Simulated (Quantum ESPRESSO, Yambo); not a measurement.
# Excitons of SnSe (puckered monolayer (GeS type)): kernels and approximations, part 4 of 4

Wanted: excitons and ε₂ of SnSe (puckered monolayer (GeS type)), with cost.

Quantum ESPRESSO 7.5 and Yambo 5.3.0; PBE and many-body steps on it, plane waves. Known limits of the many-body steps: not at the basis limit; no spin-orbit coupling; bindings not settled in the k mesh.

So far. Step 17 (Empty states on the mesh, 10×10×1 mesh, 77 bands): On this mesh the gap is 0.931 eV. Step 19 (k mesh (10×10×1)): The lowest state lies at 1.219 eV, 0.436 eV under the direct gap.

**20. Triplet (no exchange term)**

Level of this step: Bethe-Salpeter equation on PBE with a scissors shift, plane waves, norm-conserving pseudopotentials (Yambo).

bse9.in

```
optics
bss
bse
em1s
dipoles
rim_cut
rim_w
RandQpts= 3000000
RandGvec= 100 RL
CUTGeo= "slab z"
RandGvecW= 9 RL
Chimod= "HARTREE"
BSKmod= "SEX"
BSEmod= "resonant"
BSSmod= "d"
BSENGexx= 1 RL
BSENGBlk= 4 Ry
% BSEQptR
 1 | 1 |
%
% BSEBands
 45 | 50 |
%
% BEnRange
 0 | 4 | eV
%
% BDmRange
 0.05 | 0.05 | eV
%
BEnSteps= 81
% BLongDir
 1 | 0 | 0 |
%
% BndsRnXs
 27 | 77 |
%
NGsBlkXs= 4 Ry
% LongDrXs
 1 | 1 | 0 |
%
% KfnQP_E
 0.71 | 1.0 | 1.0 |
%
WRbsWF
FFTGvecs= 47 Ry
```

Run with:

```sh
$ OMP_NUM_THREADS=2 mpirun -n 4 yambo -F bse9.in -J bse9,bse8_W -C bse9 > bse9.log
```

Output:

```text
 Yambo, version 5.3.0

 [02] CORE Variables Setup
 =========================

  [... cell, symmetries and grids as in the set-up ...]

  [02.05] Energies & Occupations
  ==============================

  [X] === General ===
  [X] Electronic Temperature                        :  0.000000  0.000000 [eV K]
  [X] Bosonic    Temperature                        :  0.000000  0.000000 [eV K]
  [X] Finite Temperature mode                       : no
  [X] El. density                                   :  0.34920E+24 [cm-3]
[...]
[07] Dipoles
 ============

  [07.01] Setup: observables and procedures
  =========================================

  [WARNING] [r,Vnl^pseudo] included in position and velocity dipoles.

  [WARNING] In case H contains other non local terms, these are neglected

 [08] Static Dielectric Matrix
 =============================

    [09.01.05.03] Main kernel loop
    ==============================

    [09.01.05.04] Wave-Function Phases
    ==================================

    [BSE] WF phases found       :  77.77778 [o/o]

   [09.01.06] BSE solver(s) @q1
   ============================

   [09.01.07] Diago Solver @q1
   ===========================

 [12] Game Over & Game summary
```

The lowest triplet lies at 1.204 eV; without spin-orbit coupling triplets are dark, so no spectrum is read.

**21. Empty states on the mesh, 12×12×1 mesh, 77 bands**

This step: Quantum ESPRESSO 7.5; DFT, PBE, plane waves, norm-conserving pseudopotentials.

pw.in

```
&control
  calculation = 'nscf'
  prefix = 'x'
  outdir = 'o'
  pseudo_dir = 'pseudo'
/
&system
  ibrav = 0
  nat = 4
  ntyp = 2
  ecutwfc = 104.0
  nbnd = 77
  force_symmorphic = .true.
/
&electrons
  conv_thr = 1e-9
  electron_maxstep = 80
  diago_full_acc = .true.
  diago_thr_init = 5e-6
/
ATOMIC_SPECIES
  Sn 118.71 Sn.upf
  Se 78.971 Se.upf
CELL_PARAMETERS angstrom
  4.3808270410 0.0000000000 0.0000000000
  0.0000000000 4.2957136340 0.0000000000
  0.0000000000 0.0000000000 14.0000000000
ATOMIC_POSITIONS crystal
  Sn 0.0736419225 0.0000000000 0.5977186340
  Se 0.5263580775 0.5000000000 0.5967975311
  Sn 0.5736419225 0.5000000000 0.4022822360
  Se 0.0263580775 0.0000000000 0.4032033388
K_POINTS automatic
  12 12 1 0 0 0
```

Run with:

```sh
$ OMP_NUM_THREADS=1 mpirun -n 8 pw.x -nk 4 -in pw.in > pw.out
```

Output:

```text
[banner, memory and clock lines left out]
Program PWSCF v.7.5 starts

     Atomic positions and unit cell read from directory:
     o/x.save/

     Message from routine setup:
     using ibrav=0 with symmetry is DISCOURAGED, use correct ibrav instead

     bravais-lattice index     =            0
     lattice parameter (alat)  =       8.2786  a.u.
     unit-cell volume          =    1777.9358 (a.u.)^3
     number of atoms/cell      =            4
     number of atomic types    =            2
     number of electrons       =        92.00
[...]
k = 0.0000 0.1700 0.0000 ( 31835 PWs)   bands (ev):

  -205.8744-205.8744-145.3580-145.3580-145.3563-145.3563-145.3405-145.3404
  -127.6146-127.6146 -83.4021 -83.4021 -83.4019 -83.4019 -83.3640 -83.3640
[...]
8.1040   8.7758   9.2800  10.8643  11.0046  11.4430  11.7140  11.9885
    12.4119  12.5420  12.7365  12.9182  13.2067  13.2214  13.5366  13.8162
    13.8575  13.9569  14.1900  14.4603  15.6572

          k = 0.0000 0.2550 0.0000 ( 31848 PWs)   bands (ev):

     [... further k-points ...]

     highest occupied, lowest unoccupied level (ev):     1.7885    2.6811

     XML data file, pseudopotentials, collected wavefunctions
```

Run time: 82 s. Hardware: 8 MPI ranks; peak memory 1.6 GiB.

Numbers from this step:

| Item | Value |
| --- | --- |
| gap | 0.8926 eV |
| k of the valence top | 0.4167, 0, 0 |
| k of the conduction bottom | 0, 0.4167, 0 |
| least direct gap | 0.9122 eV |
| k points computed | 49 |
| lowest point of the top converged band, above the valence top | 13.19 eV |

On this mesh the gap is 0.893 eV.

**22. Conversion and set-up**

This step: Yambo 5.3.0; conversion and set-up on PBE, plane waves, norm-conserving pseudopotentials.

Run with:

```sh
$ (cd o/x.save; p2y > p2y.log; mv SAVE ../..); yambo > setup.log
```

Output:

```text
 Yambo, version 5.3.0

 [02] CORE Variables Setup
 =========================

  [02.01] Unit cells
  ==================

  Cell kind             :  Unknown
  Atoms in the cell     :  Sn  Se
  number of Sn atoms    :  2
  number of Se atoms    :  2

  List of atomic masses
  Mass of Sn    :  118.7100
  Mass of Se    :  78.97100

  List of atomic coordinates    : [cc]
  Sn1       :   0.60965   0.00000  15.81334  order 1
  Sn2       :   4.74893   4.05886  10.64285  order 3
  Se1       :   4.35749   4.05886  15.78897  order 2
  Se2       :   0.21821   0.00000  10.66721  order 4

[...]
K/Q-points units:
 rlu = crystal or reduced units; cc = cartesian coordinates; iku = interal k-units

 Q [ 1]         [rlu]:  0.000000  0.000000  0.000000
 Q [ 2]         [rlu]:  0.000000  0.083333  0.000000
 Q [ 3]         [rlu]:  0.000000  0.166667  0.000000
[...]
Q [ 8]         [rlu]:  0.083333  0.000000  0.000000
 Q [ 9]         [rlu]:  0.083333  0.083333  0.000000
 Q [10]         [rlu]:  0.083333  0.166667  0.000000
     [... 37 further rows ...]
 Q [48]         [rlu]: -0.500000  0.416667  0.000000
 Q [49]         [rlu]: -0.500000 -0.500000  0.000000

  [03.01] X indexes
  =================

   [03.01.01] Sigma indexes
   ========================

 [06] Game Over & Game summary
```

**23. k mesh (12×12×1)**

This step: Bethe-Salpeter equation on PBE with a scissors shift, plane waves, norm-conserving pseudopotentials.

bse10.in, as its differences from bse9.in of step 20:

```diff
@@ -15,3 +15,3 @@
 BSSmod= "d"
-BSENGexx= 1 RL
+BSENGexx= 20 Ry
 BSENGBlk= 4 Ry
```

Run with:

```sh
$ OMP_NUM_THREADS=2 mpirun -n 4 yambo -F bse10.in -J bse10 -C bse10 > bse10.log
```

Output:

```text
 Yambo, version 5.3.0

 [02] CORE Variables Setup
 =========================

  [... cell, symmetries and grids as in the set-up ...]

  [02.05] Energies & Occupations
  ==============================

  [X] === General ===
  [X] Electronic Temperature                        :  0.000000  0.000000 [eV K]
  [X] Bosonic    Temperature                        :  0.000000  0.000000 [eV K]
  [X] Finite Temperature mode                       : no
  [X] El. density                                   :  0.34920E+24 [cm-3]
[...]
< -Wc [G = 5,G`=0] >-0.682955E-5  0.00000 * < -Wc [G = 6,G`=0] > 0.309059E-4  0.00000
     < -Wc [G = 7,G`=0] > 0.309059E-4  0.00000 * < -Wc [G = 8,G`=0] >-0.155946E-8  0.00000
     < -Wc [G = 9,G`=0] >-0.169328E-8  0.00000

    [09.01.05.04] Screened interaction header I/O
    =============================================

    [09.01.05.05] Main kernel loop
    ==============================

    [09.01.05.06] Wave-Function Phases
    ==================================

    [BSE] WF phases found       :  80.61224 [o/o]

   [09.01.06] BSE solver(s) @q1
   ============================

   [09.01.07] Diago Solver @q1
   ===========================

 [12] Game Over & Game summary
```

Numbers from this step:

* transitions in the window: 1152
* direct gap of the transition levels: 1.622 eV
* lowest state: 1.227 eV
* first strong exciton (over a fiftieth of the strongest listed): 1.227 eV
* binding of the lowest state below the direct gap: 0.3953 eV

The lowest state lies at 1.227 eV, 0.395 eV under the direct gap.

**24. Triplet (no exchange term)**

bse11.in, as its differences from bse10.in of step 23:

```diff
@@ -15,3 +15,3 @@
 BSSmod= "d"
-BSENGexx= 20 Ry
+BSENGexx= 1 RL
 BSENGBlk= 4 Ry
```

Run with:

```sh
$ OMP_NUM_THREADS=2 mpirun -n 4 yambo -F bse11.in -J bse11,bse10_W -C bse11 > bse11.log
```

Output:

```text
 Yambo, version 5.3.0

 [02] CORE Variables Setup
 =========================

  [... cell, symmetries and grids as in the set-up ...]

  [02.05] Energies & Occupations
  ==============================

  [X] === General ===
  [X] Electronic Temperature                        :  0.000000  0.000000 [eV K]
  [X] Bosonic    Temperature                        :  0.000000  0.000000 [eV K]
  [X] Finite Temperature mode                       : no
  [X] El. density                                   :  0.34920E+24 [cm-3]
[...]
[07] Dipoles
 ============

  [07.01] Setup: observables and procedures
  =========================================

  [WARNING] [r,Vnl^pseudo] included in position and velocity dipoles.

  [WARNING] In case H contains other non local terms, these are neglected

 [08] Static Dielectric Matrix
 =============================

    [09.01.05.03] Main kernel loop
    ==============================

    [09.01.05.04] Wave-Function Phases
    ==================================

    [BSE] WF phases found       :  80.61224 [o/o]

   [09.01.06] BSE solver(s) @q1
   ============================

   [09.01.07] Diago Solver @q1
   ===========================

 [12] Game Over & Game summary
```

The lowest triplet lies at 1.215 eV; without spin-orbit coupling triplets are dark, so no spectrum is read.

**25. Spectrum in a wider window**

bse12.in

```
optics
bss
bse
em1s
dipoles
rim_cut
rim_w
RandQpts= 3000000
RandGvec= 100 RL
CUTGeo= "slab z"
RandGvecW= 9 RL
Chimod= "HARTREE"
BSKmod= "SEX"
BSEmod= "resonant"
BSSmod= "h"
BSENGexx= 20 Ry
BSENGBlk= 4 Ry
% BSEQptR
 1 | 1 |
%
% BSEBands
 41 | 54 |
%
% BEnRange
 0 | 7 | eV
%
% BDmRange
 0.1 | 0.1 | eV
%
BEnSteps= 141
% BLongDir
 1 | 0 | 0 |
%
% BndsRnXs
 27 | 77 |
%
NGsBlkXs= 4 Ry
% LongDrXs
 1 | 1 | 0 |
%
% KfnQP_E
 0.71 | 1.0 | 1.0 |
%
BSHayTrs= -0.02
FFTGvecs= 47 Ry
```

Run with:

```sh
$ OMP_NUM_THREADS=2 mpirun -n 4 yambo -F bse12.in -J bse12,bse10_W -C bse12 > bse12.log
```

Output:

```text
 Yambo, version 5.3.0

 [02] CORE Variables Setup
 =========================

  [... cell, symmetries and grids as in the set-up ...]

  [02.05] Energies & Occupations
  ==============================

  [X] === General ===
  [X] Electronic Temperature                        :  0.000000  0.000000 [eV K]
  [X] Bosonic    Temperature                        :  0.000000  0.000000 [eV K]
  [X] Finite Temperature mode                       : no
  [X] El. density                                   :  0.34920E+24 [cm-3]
[...]
[08] Static Dielectric Matrix
 =============================

    [09.01.05.03] Main kernel loop
    ==============================

    [09.01.05.04] Wave-Function Phases
    ==================================

    [BSE] WF phases found       :  78.75364 [o/o]

   [09.01.06] BSE solver(s) @q1
   ============================

   [09.01.07] Haydock Solver in the optics basis @q1 using the hermitian scheme
   ============================================================================

   Accuracy (requested)      : -0.020000 [o/o]
   Accuracy (reached)        :  0.018403 [o/o]
   Iterations                :   93

 [12] Game Over & Game summary
```

This step gave:

| Property | Result |
| --- | --- |
| transitions in the window | 6912 |
| direct gap of the transition levels | 1.622 eV |

**26. The runs together**

```
                       run     mesh  transitions  broadening (eV)  direct gap (eV)  lowest state (eV)  binding (eV)  tallest peak (eV)  height
                  excitons    4×6×1          192             0.05            2.326              1.565         0.762               2.30     112
triplet (no exchange term)    4×6×1          192             0.05            2.326              1.534         0.792                  -       -
            k mesh (6×6×1)    6×6×1          288             0.05            2.326              1.695         0.631               1.90     120
triplet (no exchange term)    6×6×1          288             0.05            2.326              1.633         0.693                  -       -
            k mesh (8×8×1)    8×8×1          512             0.05            1.835              1.328         0.507               2.00     107
triplet (no exchange term)    8×8×1          512             0.05            1.835              1.307         0.528                  -       -
          k mesh (10×10×1)  10×10×1          800             0.05            1.655              1.219         0.436               2.05     105
triplet (no exchange term)  10×10×1          800             0.05            1.655              1.204         0.451                  -       -
          k mesh (12×12×1)  12×12×1         1152             0.05            1.622              1.227         0.395               2.10    84.0
triplet (no exchange term)  12×12×1         1152             0.05            1.622              1.215         0.408                  -       -
spectrum in a wider window  12×12×1         6912              0.1            1.622                  -             -               2.05    70.4
```

**27. Results**

| Quantity | Value |
| --- | --- |
| excitons | lowest state 1.565 eV (not settled in the k mesh) |
| triplet (no exchange term) | lowest state 1.534 eV (not settled in the k mesh) |
| k mesh (6×6×1) | lowest state 1.695 eV (not settled in the k mesh) |
| triplet (no exchange term) | lowest state 1.633 eV (not settled in the k mesh) |
| k mesh (8×8×1) | lowest state 1.328 eV (not settled in the k mesh) |
| triplet (no exchange term) | lowest state 1.307 eV (not settled in the k mesh) |
| k mesh (10×10×1) | lowest state 1.219 eV (not settled in the k mesh) |
| triplet (no exchange term) | lowest state 1.204 eV (not settled in the k mesh) |
| k mesh (12×12×1) | lowest state 1.227 eV (not settled in the k mesh) |
| triplet (no exchange term) | lowest state 1.215 eV (not settled in the k mesh) |

On the 4×6×1 mesh the lowest exciton lies at 1.565 eV, 0.762 eV below the direct gap. That state is dark or weak; the first strong one lies at 1.586 eV. Bindings below are those of the lowest state. The binding falls with the mesh: 0.76 eV on 4×6×1, 0.63 eV on 6×6×1, 0.51 eV on 8×8×1, 0.44 eV on 10×10×1 and 0.40 eV on 12×12×1. A line in one over the number of k points through the two densest ends at 0.30 eV, a rough limit. Triplet (no exchange term), against «excitons (4×6×1)»: the lowest state moves by −0.031 eV (keys changed: BSENGexx). Triplets are dark. k mesh (6×6×1), against «excitons (4×6×1)»: the lowest state moves by +0.131 eV. Triplet (no exchange term), against «k mesh (6×6×1)»: the lowest state moves by −0.062 eV (keys changed: BSENGexx). Triplets are dark. k mesh (8×8×1), against «k mesh (6×6×1)»: the lowest state moves by −0.368 eV (keys changed: BEnSteps, BEnRange and the mesh). Triplet (no exchange term), against «k mesh (8×8×1)»: the lowest state moves by −0.021 eV (keys changed: BSENGexx). Triplets are dark. k mesh (10×10×1), against «k mesh (8×8×1)»: the lowest state moves by −0.108 eV. Triplet (no exchange term), against «k mesh (10×10×1)»: the lowest state moves by −0.015 eV (keys changed: BSENGexx). Triplets are dark. k mesh (12×12×1), against «k mesh (10×10×1)»: the lowest state moves by +0.008 eV. Triplet (no exchange term), against «k mesh (12×12×1)»: the lowest state moves by −0.012 eV (keys changed: BSENGexx). Triplets are dark. A rigid shift treats all transitions alike. In the G0W0 table the openings from the upper filled bands to the empty bands at the same k run from +0.60 to +0.73 eV (median +0.71), where the shift is +0.71 eV, so peaks stand off by such differences. Lines within a few meV of each other can be one level split by numerical noise, or distinct levels. Screening is static and electronic alone, and only transitions inside the band window count. The many-body steps are scalar-relativistic: spin-orbit coupling is not in them.

[Paths, hosts, dates, memory and timing lines, banners, echoed tables and standing remarks are left out of the program output.]

[Logs are printed without paths, hosts, clocks, repeated set-up lines and the standing remarks that a program may print on its own settings, such as how far it seeks lower states.]

[Runs of the session that timed out or met a known fault of the program may be left out.]

[Hosts, paths, dates, database ids (printed as entryN), source tags and the programs' standing remarks are cut or masked in the printed files.]
